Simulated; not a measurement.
# C(111) slab, H on the bottom face (176 atoms): repeated cells from small to large

Wanted: cost and convergence against size for C(111) slab, H on the bottom face (176 atoms).

Program: an electronic-structure code. Level of theory: Kohn-Sham DFT, PBE+D3(BJ), PAW (set soft_2), plane waves. Results are calculated unless marked as measured.

### 1. The starting structure

The cell holds 176 atoms: 160 C and 16 H. Its edges and angles: a = 10.089 Å, b = 10.089 Å, c = 19.842 Å, α = 90.0°, β = 90.0°, γ = 120.0°. It derives from C (diamond-structure). Diamond-structure C (a = 3.567 Å), (111) slab of 10 atomic planes, 4 x 4 surface cells, H on the broken bonds of the bottom face, 10 Å of vacuum; displaced by a Gaussian of 0.02 Å. Regions: slab, 160 atoms (160 C); hydrogen, 16 atoms (16 H). Vacuum lies along c.

Before any run, some limits are plain. Beside vacuum, support functions can miss their usual error bounds without a warning. The main run has no spin polarisation, so any moments at edges, vacancies or dangling bonds can't form in it.

### 2. Plane waves, typed cell on a dense mesh

The typed cell on a k-mesh is the yardstick: it samples like Γ on the cell repeated as often as the mesh has points along each axis. Its own convergence isn't tested.

input.yaml reads:

```yaml
crystal:
  lattice:
    - [10.089, 0.0, 0.0]
    - [-5.0445, 8.73733, 0.0]
    - [0.0, 0.0, 19.84249]
  atoms:
    - { symbol: C, position: [0.33637, 0.91712, 0.333] }
    - { symbol: C, position: [0.25108, 0.00238, 0.3047] }
    - { symbol: C, position: [0.1632, 0.83218, 0.43803] }
    - { symbol: C, position: [0.3326, 0.91378, 0.41086] }
    - { symbol: C, position: [0.25485, 0.00569, 0.54044] }
    - { symbol: C, position: [0.16814, 0.831, 0.51285] }
    - { symbol: C, position: [0.33152, 0.91537, 0.64593] }
    - { symbol: C, position: [0.25454, 0.00746, 0.6193] }
    - { symbol: C, position: [0.1687, 0.83523, 0.74857] }
    - { symbol: C, position: [0.33524, 0.91806, 0.72302] }
    - { symbol: C, position: [0.33227, 0.66605, 0.33245] }
    - { symbol: C, position: [0.24529, 0.7495, 0.30473] }
    - { symbol: C, position: [0.17094, 0.58646, 0.43418] }
    - { symbol: C, position: [0.3358, 0.66808, 0.41186] }
    - { symbol: C, position: [0.24906, 0.74879, 0.54031] }
    - { symbol: C, position: [0.16566, 0.58477, 0.51365] }
    - { symbol: C, position: [0.33218, 0.66184, 0.64542] }
    - { symbol: C, position: [0.25301, 0.75234, 0.61798] }
    - { symbol: C, position: [0.1661, 0.58264, 0.74961] }
    - { symbol: C, position: [0.33299, 0.66862, 0.72154] }
    - { symbol: C, position: [0.58351, 0.91658, 0.33257] }
    - { symbol: C, position: [0.50229, 0.99833, 0.30581] }
    - { symbol: C, position: [0.42102, 0.83569, 0.43721] }
    - { symbol: C, position: [0.58679, 0.91617, 0.41039] }
    - { symbol: C, position: [0.49862, 0.99482, 0.53975] }
    - { symbol: C, position: [0.41558, 0.83377, 0.51371] }
    - { symbol: C, position: [0.5841, 0.9156, 0.645] }
    - { symbol: C, position: [0.49926, 0.99951, 0.61897] }
    - { symbol: C, position: [0.41558, 0.83164, 0.74593] }
    - { symbol: C, position: [0.58348, 0.91695, 0.72247] }
    - { symbol: C, position: [0.32894, 0.41546, 0.3334] }
    - { symbol: C, position: [0.25084, 0.50252, 0.30601] }
    [... 138 atom lines left out ...]
    - { symbol: H, position: [0.49988, 0.24799, 0.25257] }
    - { symbol: H, position: [0.74779, 0.50052, 0.25324] }
    - { symbol: H, position: [0.99743, 0.75055, 0.25115] }
    - { symbol: H, position: [0.75305, 0.25268, 0.25075] }
    - { symbol: H, position: [0.99913, 0.50096, 0.25186] }
    - { symbol: H, position: [0.99685, 0.25012, 0.25396] }
kpoints:
  mp_grid: { grid: [4, 4, 1] }
hamiltonian:
  xc: pbe
  dispersion: d3bj
scf:
  occupations: { method: fermi_dirac, width: 0.025 }
output:
  forces: true
  populations: intrinsic
  dos:
    method: { smearing: { sigma: 0.1 } }
    de: 0.1
    projected:
      site_lists:
        C: [C]
        H: [H]
        hydrogen: [160, 161, 162, 163, 164, 165, 166, 167, 168, 169, 170, 171, 172, 173, 174, 175]
  eigenvalues: true
```

Run with:

```bash
> dft run input.yaml --threads 5 --pin off --max-ram 81920MiB --backend cuda --events-out ev --progress --plain --runs-dir out
```

Numbers of over 12 decimals in the logs are rounded to 6 here.

Output:

```text
Engine: dft, x86_64-unknown-linux-gnu
Pseudopotentials: kind: paw
Pseudopotential: C, paw, valence charge 4, recommended cutoff 420 eV (normal), C.paw
Pseudopotential: H, paw, valence charge 1, recommended cutoff 420 eV (normal), H.paw
[... 5 lines on functional and potentials left out ...]
device memory: the entry about to start is reckoned to put 37.9 GiB on a device that reports 70.6 GiB free
GPU FFT provider: cuFFT
GPU libraries: cuBLAS 13.8.2, cuFFT 12.4.0, cuSOLVER 12.3.4
Crystal: 176 atoms, lattice volume = 1749.134 Å³
Basis set: ecut = 420 eV, 34219 PW (Γ), exchange–correlation on 144×144×270 points (8 copies of the dense FFT grid, shifted against one another)
Bands: 504, of which v1, the nominal top of the filled ones, is band 328 counted from 1 (327 counted from 0)
Symmetry: 1 space group operations
Space group: P1 (ITA 1), of the structure as read, at distance tolerance 1.2e-4 Å
k-points: 10 of 16 (time reversal used)
[... 5 lines on functional and potentials left out ...]
Initial density: superposition of atomic densities (neutral atoms: chi_scale 0, normalization atom), corrected by the library's trained network
Initial wavefunctions: pseudopotential atomic-orbital guess
GPU buffer pool allocated for 699840 grid points (all kernels)
GPU transforms: local potential and band sums: pruned to the plane-wave sphere, on 72×72×135
Functional: x = pbe(κ = 0.804, μ = 0.219515), c = pbe(β = 0.066725)
SCF iter   1: F=—  HF=-40374.867744 eV  |F-HF|=—  |Δ(HF+E_count)|=         —  Δρ=1.85e-2  dr2=3.22e1  ethr=1.77e-3  ⟨swp⟩=8.0  Hψ=28498  notcnv=0  defer=1281
preconditioner: auto → LDOS  [metal: Δε(μ)=0.007 eV  Ē_g=16.131 eV  σ=0.025 eV  W_gap=0.07  n_scr=374 (ndim 8)  ℏωp=22.7 eV  f_vac=0.386  D(μ)=52.56/eV (n_scr^D=386)  β→1.0]
SCF iter   2: F=—  HF=-40373.380572 eV  |F-HF|=—  |Δ(HF+E_count)|=    1.49e0  Δρ=1.13e-2  dr2=8.45e0  ethr=1.77e-3  ⟨swp⟩=3.0  Hψ=5929  notcnv=0  defer=1634
SCF iter   3: F=—  HF=-40373.325992 eV  |F-HF|=—  |Δ(HF+E_count)|=   5.46e-2  Δρ=9.32e-3  dr2=5.17e0  ethr=1.29e-3  ⟨swp⟩=5.2  Hψ=11773  notcnv=0  defer=1615
SCF iter   4: F=—  HF=-40372.751239 eV  |F-HF|=—  |Δ(HF+E_count)|=   5.75e-1  Δρ=7.46e-3  dr2=3.69e0  ethr=7.88e-4  ⟨swp⟩=5.2  Hψ=10087  notcnv=0  defer=1610
SCF iter   5: F=—  HF=-40372.429222 eV  |F-HF|=—  |Δ(HF+E_count)|=   3.22e-1  Δρ=5.80e-3  dr2=1.83e0  ethr=5.62e-4  ⟨swp⟩=3.2  Hψ=5864  notcnv=0  defer=1617
SCF iter   6: F=—  HF=-40372.308385 eV  |F-HF|=—  |Δ(HF+E_count)|=   1.21e-1  Δρ=3.68e-3  dr2=6.46e-1  ethr=2.80e-4  ⟨swp⟩=3.2  Hψ=6008  notcnv=0  defer=1616
SCF iter   7: F=—  HF=-40372.291175 eV  |F-HF|=—  |Δ(HF+E_count)|=   1.72e-2  Δρ=2.01e-3  dr2=2.56e-1  ethr=9.85e-5  ⟨swp⟩=3.1  Hψ=5568  notcnv=0  defer=1612
SCF iter   8: F=—  HF=-40372.281863 eV  |F-HF|=—  |Δ(HF+E_count)|=   9.31e-3  Δρ=1.40e-3  dr2=1.33e-1  ethr=3.89e-5  ⟨swp⟩=2.8  Hψ=5660  notcnv=0  defer=1612
SCF iter   9: F=—  HF=-40372.268091 eV  |F-HF|=—  |Δ(HF+E_count)|=   1.38e-2  Δρ=9.47e-4  dr2=5.32e-2  ethr=2.03e-5  ⟨swp⟩=2.2  Hψ=5674  notcnv=0  defer=1612
SCF iter  10: F=—  HF=-40372.262499 eV  |F-HF|=—  |Δ(HF+E_count)|=   5.59e-3  Δρ=6.86e-4  dr2=1.94e-2  ethr=8.11e-6  ⟨swp⟩=2.0  Hψ=6578  notcnv=0  defer=1612
[...]
SCF iter  17: F=—  HF=-40372.267836 eV  |F-HF|=—  |Δ(HF+E_count)|=   1.81e-5  Δρ=5.94e-5  dr2=1.08e-4  ethr=2.64e-8  ⟨swp⟩=2.5  Hψ=5650  notcnv=0  defer=1612
SCF iter  18: F=—  HF=-40372.267852 eV  |F-HF|=—  |Δ(HF+E_count)|=   1.60e-5  Δρ=4.70e-5  dr2=6.97e-5  ethr=1.64e-8  ⟨swp⟩=1.2  Hψ=3430  notcnv=0  defer=1612
SCF iter  19: F=—  HF=-40372.268640 eV  |F-HF|=—  |Δ(HF+E_count)|=   7.88e-4  Δρ=3.07e-5  dr2=3.17e-5  ethr=1.06e-8  ⟨swp⟩=1.7  Hψ=5053  notcnv=0  defer=1612
SCF iter  20: F=—  HF=-40372.268637 eV  |F-HF|=—  |Δ(HF+E_count)|=   2.58e-6  Δρ=1.96e-5  dr2=1.35e-5  ethr=4.84e-9  ⟨swp⟩=2.5  Hψ=5138  notcnv=0  defer=1612
SCF iter  21: F=—  HF=-40372.268643 eV  |F-HF|=—  |Δ(HF+E_count)|=   6.11e-6  Δρ=1.24e-5  dr2=6.76e-6  ethr=2.05e-9  ⟨swp⟩=2.1  Hψ=3908  notcnv=0  defer=1612
SCF iter  22: F=—  HF=-40372.268647 eV  |F-HF|=—  |Δ(HF+E_count)|=   3.64e-6  Δρ=7.20e-6  dr2=2.84e-6  ethr=1.03e-9  ⟨swp⟩=2.0  Hψ=3595  notcnv=0  defer=1612
SCF iter  23: F=—  HF=-40372.268647 eV  |F-HF|=—  |Δ(HF+E_count)|=   1.74e-7  Δρ=5.51e-6  dr2=1.50e-6  ethr=4.33e-10  ⟨swp⟩=2.2  Hψ=5827  notcnv=0  defer=1612
SCF iter  24: F=—  HF=-40372.268647 eV  |F-HF|=—  |Δ(HF+E_count)|=   5.36e-7  Δρ=3.24e-6  dr2=6.84e-7  ethr=2.29e-10  ⟨swp⟩=2.1  Hψ=4589  notcnv=0  defer=1612
SCF iter  25: F=—  HF=-40372.268647 eV  |F-HF|=—  |Δ(HF+E_count)|=   6.41e-8  Δρ=1.97e-6  dr2=2.17e-7  ethr=1.04e-10  ⟨swp⟩=2.1  Hψ=4863  notcnv=0  defer=1612
SCF iter  26: F=-40372.268647 eV  HF=-40372.268647 eV  |F-HF|=2.32e-8  |Δ(HF+E_count)|=   6.52e-8  Δρ=1.32e-6  dr2=7.92e-8  ethr=1.52e-11  ⟨swp⟩=26.8  Hψ=43739  notcnv=0
SCF 1 converged in 26 iterations: F = -40372.268647 eV  dr2 = 7.92e-8
  greatest PAW one-centre occupation: 0.663 electrons in one spin orbital (limit 2), on the C atom at site 68 (counted from 0), in its partial waves of l = 0
SCF converged after 26 iterations
Free energy (F): -40372.268647 eV
Harris-Foulkes:  -40372.268647 eV  (|F-HF|=2.32e-8)
Internal energy: -40372.030705 eV  (E = F + TS)
E sigma→0 (E₀):  -40372.149676 eV
Entropy (-TS):   -0.237942 eV (-1.352 meV/atom)
Fermi energy:    5.568881 eV
--- Per-component energies (eV) ---
  E_band       = -2590.500482
  E_kinetic    = 14888.778036
  E_local      = -333745.905827  (includes V_loc(G=0)·N_el)
  E_nonlocal   = 4303.911278
  E_hartree    = 161421.187419
  E_xc         = -7903.117848
  E_vxc        = -9812.890805  (∫ρ·V_xc dr)
  E_paw        = -15876.372700  (= ΣΔE_a)
  E_vpaw       = -1066.641625  (= ΣTr[D̂ρ^β])
  E_aug_tail   = -0.021098  (compensation charges beyond the density's cutoff)
  E_ewald      = 136566.620641
  E_disp       = -27.110606  (pairwise vdW)
  E_smearing   = -0.237942  (= −TS)
  E_closure    = 0.000000  (closes the sum)
  Σ components = -40372.268647   (vs F -40372.268647, Δ=0.00e0)
--- Forces (eV/Å), atoms counted from 1 ---
  atom   1  C     -1.16895325    -0.23010931    -1.66627797
  atom   2  C      0.67949233    -0.23647428     4.41459108
  atom   3  C      1.44641351    -0.06511714    -1.93004104
  atom   4  C      0.07525820     0.83963578    -0.18577083
  atom   5  C     -0.52371289    -1.69710189    -0.32258588
  atom   6  C     -1.16356968     1.28048974     2.14410117
  atom   7  C      0.77222022     1.19822915    -1.82405369
  atom   8  C     -0.15236025    -2.53611024    -0.43882948
  atom   9  C     -0.32260245    -0.14221024    -3.95345122
  atom  10  C     -0.06480530     0.08953038     5.02911250
  atom  11  C      0.37566315     0.83442018    -0.40507945
  atom  12  C      2.05187367     0.43037189     4.91573238
  atom  13  C     -1.04122874    -0.93053992     2.01737377
  atom  14  C      0.02683127     0.02935705    -1.52030508
[...]
atom 175  H     -0.07329748     0.01951134     0.96516427
  atom 176  H      0.04781198    -0.04077496    -2.14966498
  max |Σ_I F_I| component: 3.54e-5 eV/Å
--- Band table (eV; the first three rows and the last of 10) ---
  k-point 0: bands = ["-16.6886", "-15.8356", "-15.2616", "-15.2011", [... 488 levels ...], "14.6452", "14.6825", "14.7210", "14.8284", "14.8373", "14.9075", "14.9087", "14.9444", "14.9547", "14.9673", "14.9889", "14.9942"]
[...]
--- intrinsic populations: 176 sites ---
  site symbol       q [e]
     0      C      3.9782
     1      C      4.1821
     2      C      3.9972
[...]
175      H      0.8286
  spilling = 0.000000 (of n_electrons = 656.000000)
```

It took 18 s on 1 × NVIDIA H100 80GB HBM3 with 5 threads of AMD EPYC 7R13 (Zen 3), shared host; peak memory 3.1 GiB.

That memory is the host's; the program planned up to 37.9 GiB on the GPU.

Numbers from this run:

```yaml
free_energy: -40372.2686 eV
free_energy_per_atom: -229.3879 eV/atom
scf_cycles: 26
r_m_s_force_component: 1.429 eV/Å
longest_force: 5.344 eV/Å
fermi_energy: 5.569 eV
levels_partly_filled_by_over_2_per_cent: 115
```

The r.m.s. force component of 1.4 eV/Å sets the scale for the differences below.

### 3. Plane waves, 176 atoms

The typed cell is solved at Γ alone, the coarsest sampling of the series.

input.yaml, the sections that differ from step 2:

```yaml
kpoints:
  mp_grid: { grid: [1, 1, 1] }
output:
  forces: true
# crystal, hamiltonian, scf: as in step 2
```

Output:

```text
[...]
GPU FFT provider: cuFFT
GPU libraries: cuBLAS 13.8.2, cuFFT 12.4.0, cuSOLVER 12.3.4
Crystal: 176 atoms, lattice volume = 1749.134 Å³
Basis set: ecut = 420 eV, 34219 PW (Γ), exchange–correlation on 144×144×270 points (8 copies of the dense FFT grid, shifted against one another)
Bands: 504, of which v1, the nominal top of the filled ones, is band 328 counted from 1 (327 counted from 0)
Symmetry: 1 space group operations
[...]
k-points: 1
[...]
GPU buffer pool allocated for 699840 grid points (all kernels)
[...]
SCF iter   1: F=—  HF=-40370.113804 eV  |F-HF|=—  |Δ(HF+E_count)|=         —  Δρ=2.51e-2  dr2=1.02e2  ethr=1.77e-3  ⟨swp⟩=8.0  Hψ=2775  notcnv=0  defer=124
[...]
SCF iter  29: F=—  HF=-40366.504928 eV  |F-HF|=—  |Δ(HF+E_count)|=   2.45e-8  Δρ=2.04e-6  dr2=1.29e-7  ethr=3.21e-11  ⟨swp⟩=2.0  Hψ=344  notcnv=0  defer=161
SCF iter  30: F=-40366.504928 eV  HF=-40366.504928 eV  |F-HF|=5.92e-8  |Δ(HF+E_count)|=   3.03e-9  Δρ=1.49e-6  dr2=7.67e-8  ethr=1.52e-11  ⟨swp⟩=4.0  Hψ=1255  notcnv=0
SCF 1 converged in 30 iterations: F = -40366.504928 eV  dr2 = 7.67e-8
[...]
SCF converged after 30 iterations
Free energy (F): -40366.504928 eV
[...]
Internal energy: -40366.194431 eV  (E = F + TS)
E sigma→0 (E₀):  -40366.349680 eV
Entropy (-TS):   -0.310497 eV (-1.764 meV/atom)
Fermi energy:    5.496117 eV
[...]
Σ components = -40366.504928   (vs F -40366.504928, Δ=0.00e0)
--- Forces (eV/Å), atoms counted from 1 ---
  atom   1  C     -1.19263099    -0.23467273    -1.72101293
  atom   2  C      0.70678774    -0.22652501     4.50146049
  atom   3  C      1.46139057    -0.07075989    -1.95762105
  atom   4  C      0.08773210     0.85252243    -0.12399885
[...]
atom 176  H      0.04971045    -0.04257561    -2.14614894
  max |Σ_I F_I| component: 1.45e-4 eV/Å
```

It took 3.4 s on 1 × NVIDIA H100 80GB HBM3 with 5 threads; peak memory 1.2 GiB; 4.6 s of CPU time.

That memory is the host's; the program planned up to 4.8 GiB on the GPU.

The energy lies 32.7 meV/atom above the dense-mesh reference.

### 4. Support functions, 176 atoms

The typed cell is solved at Γ alone, now in support functions.

This step: Kohn-Sham DFT, PBE+D3(BJ), PAW (set soft_2), localised support functions (medium).

Changes to input.yaml since step 3:

```diff
@@ -14,2 +14,5 @@
   occupations: { method: fermi_dirac, width: 0.025 }
+  eigensolver: { kind: { support_functions: { accuracy: medium } } }
+  mixing: { beta: 0.4 }
+  max_iter: 150
 output:
```

Output:

```text
Warning: scf.eigensolver.kind.support_functions: disabling space-group detection — the functions' gradient is summed over unrotated k-points, so no spatial operation reduces the k-mesh or symmetrises the density; time reversal is kept, so that k and −k are solved as one point where they differ and the mesh holds both, and exact exchange and, on two spinor components, a DFT+U term hold to it where the run has them: [...]
settings of this run that can trade accuracy for cost: scf.eigensolver.kind.support_functions [...]
[...]
GPU FFT provider: cuFFT
GPU libraries: cuBLAS 13.8.2, cuFFT 12.4.0, cuSOLVER 12.3.4
Crystal: 176 atoms, lattice volume = 1749.134 Å³
Basis set: ecut = 420 eV, 34219 PW (Γ), exchange–correlation on 144×144×270 points (8 copies of the dense FFT grid, shifted against one another)
Bands: 394, of which v1, the nominal top of the filled ones, is band 328 counted from 1 (327 counted from 0)
Symmetry: 1 space group operations
k-points: 1
[...]
GPU buffer pool allocated for 699840 grid points (all kernels)
[...]
SCF iter   1: F=—  HF=-40382.124214 eV  |F-HF|=—  |Δ(HF+E_count)|=         —  Δρ=9.36e-2  dr2=1.29e2  ethr=1.00e-1
[...]
SCF iter  25: F=—  HF=-40367.177732 eV  |F-HF|=—  |Δ(HF+E_count)|=   1.97e-6  Δρ=1.39e-5  dr2=5.38e-6  ethr=1.62e-9  κ⁻¹=9.5e-5(r=7)
SCF iter  26: F=-40367.177732 eV  HF=-40367.177733 eV  |F-HF|=1.36e-6  |Δ(HF+E_count)|=   1.33e-6  Δρ=1.04e-5  dr2=2.87e-6  ethr=8.20e-10
SCF 1 converged in 26 iterations: F = -40367.186201 eV  dr2 = 2.87e-6
[...]
SCF converged after 26 iterations
Stability not checked: this state was not tested for a lower state beside it, because the mixer in use, unlike msr1, does not test its closes by its own steps (another_mixer; see scf.mixing.algorithm and scf.lower_state_search)
Free energy (F): -40367.186201 eV
[...]
Internal energy: -40366.875847 eV  (E = F + TS)
E sigma→0 (E₀):  -40367.031024 eV
Entropy (-TS):   -0.310353 eV (-1.763 meV/atom)
Fermi energy:    5.495698 eV
[...]
Σ components = -40367.186201   (vs F -40367.186201, Δ=0.00e0)
--- Forces (eV/Å), atoms counted from 1 ---
  atom   1  C     -1.19299687    -0.23432571    -1.71724054
  atom   2  C      0.70645866    -0.22703000     4.49413950
  atom   3  C      1.46194478    -0.07009544    -1.95725343
  atom   4  C      0.08779730     0.85252461    -0.12576325
[...]
atom 176  H      0.05007371    -0.04229273    -2.13995582
  max |Σ_I F_I| component: 1.25e-2 eV/Å
--- Band table (eV) ---
[...]
guard bands above this table: 57 of the run's 394 bands (output.publish_guard_bands: true publishes all)
```

It took 7.4 s on 1 × NVIDIA H100 80GB HBM3 with 5 threads; peak memory 1.2 GiB.

That memory is the host's; the program planned up to 4.2 GiB on the GPU.

The program notes that the band table was not solved further than the SCF left it and it switched symmetry off.

The energy lies 28.9 meV/atom above the dense-mesh reference, and 3.9 meV/atom below plane waves of the same size, an offset between the two bases that leaves the sampling error alike.

### 5. Plane waves, 704 atoms

The cell is repeated and solved at Γ in plane waves, whose cost grows towards the cube of the size.

This step: Kohn-Sham DFT, PBE+D3(BJ), PAW (set soft_2), plane waves.

input.yaml, the sections that differ from step 4:

```yaml
crystal:
  lattice:
    - [10.089, 0.0, 0.0]
    - [-5.0445, 8.73733, 0.0]
    - [0.0, 0.0, 19.84249]
  atoms:
    [... the 176 atom lines of step 2 ...]
  supercell: [2, 2, 1]
scf:
  occupations: { method: fermi_dirac, width: 0.025 }
# kpoints, hamiltonian, output: as in step 4
```

Run time: 18 s. Hardware: 1 × NVIDIA H100 80GB HBM3 with 5 threads; peak memory 2 GiB; 26 s of CPU time.

That memory is the host's; the program planned up to 32.4 GiB on the GPU.

The program repeats the typed cell 2×2×1 times, 704 atoms in all; totals in the log are those of the whole repeated cell, and force differences are taken after averaging over the copies of each atom.

It converged in 28 SCF cycles; the log is left out.

The energy lies 0.283 meV/atom above the dense-mesh reference.

### 6. Support functions, 704 atoms

The repeated cell is solved at Γ in support functions.

This step: Kohn-Sham DFT, PBE+D3(BJ), PAW (set soft_2), localised support functions (medium).

Changes to input.yaml since step 5:

```diff
@@ -15,2 +15,5 @@
   occupations: { method: fermi_dirac, width: 0.025 }
+  eigensolver: { kind: { support_functions: { accuracy: medium } } }
+  mixing: { beta: 0.4 }
+  max_iter: 150
 output:
```

The job ended after 21 s (1 × NVIDIA H100 80GB HBM3 with 5 threads; peak memory 2.2 GiB).

That memory is the host's; the program planned up to 12.1 GiB on the GPU.

The program repeats the typed cell 2×2×1 times, 704 atoms in all; totals in the log are those of the whole repeated cell, and force differences are taken after averaging over the copies of each atom.

It converged in 26 SCF cycles; the log is left out.

The energy lies 3.66 meV/atom below the dense-mesh reference, and 3.9 meV/atom below plane waves of the same size, an offset between the two bases that leaves the sampling error alike.

### 7. Support functions, 1584 atoms

The repeated cell is solved at Γ in support functions.

input.yaml, the sections that differ from step 6:

```yaml
crystal:
  lattice:
    - [10.089, 0.0, 0.0]
    - [-5.0445, 8.73733, 0.0]
    - [0.0, 0.0, 19.84249]
  atoms:
    [... the 176 atom lines of step 2 ...]
  supercell: [3, 3, 1]
scf:
  occupations: { method: fermi_dirac, width: 0.025 }
  eigensolver: { kind: { support_functions: { accuracy: medium } } }
  mixing: { beta: 0.2 }
  max_iter: 150
# kpoints, hamiltonian, output: as in step 6
```

It took 82 s on 1 × NVIDIA H100 80GB HBM3 with 5 threads; peak memory 4.4 GiB.

That memory is the host's; the program planned up to 25.5 GiB on the GPU.

The program repeats the typed cell 3×3×1 times, 1584 atoms in all; totals in the log are those of the whole repeated cell, and force differences are taken after averaging over the copies of each atom.

Notices of the run: vacuum switching off with vacuum.

It converged in 53 SCF cycles; the log is left out.

The energy lies 3.89 meV/atom below the dense-mesh reference.

[end of part 1 of 2]

[Logs are printed without paths, hosts, clocks, repeated set-up lines and the standing remarks that a program may print on its own settings, such as how far it seeks lower states.]

[Hosts, paths, dates, database ids (printed as entryN), source tags and the programs' standing remarks are cut or masked in the printed files.]
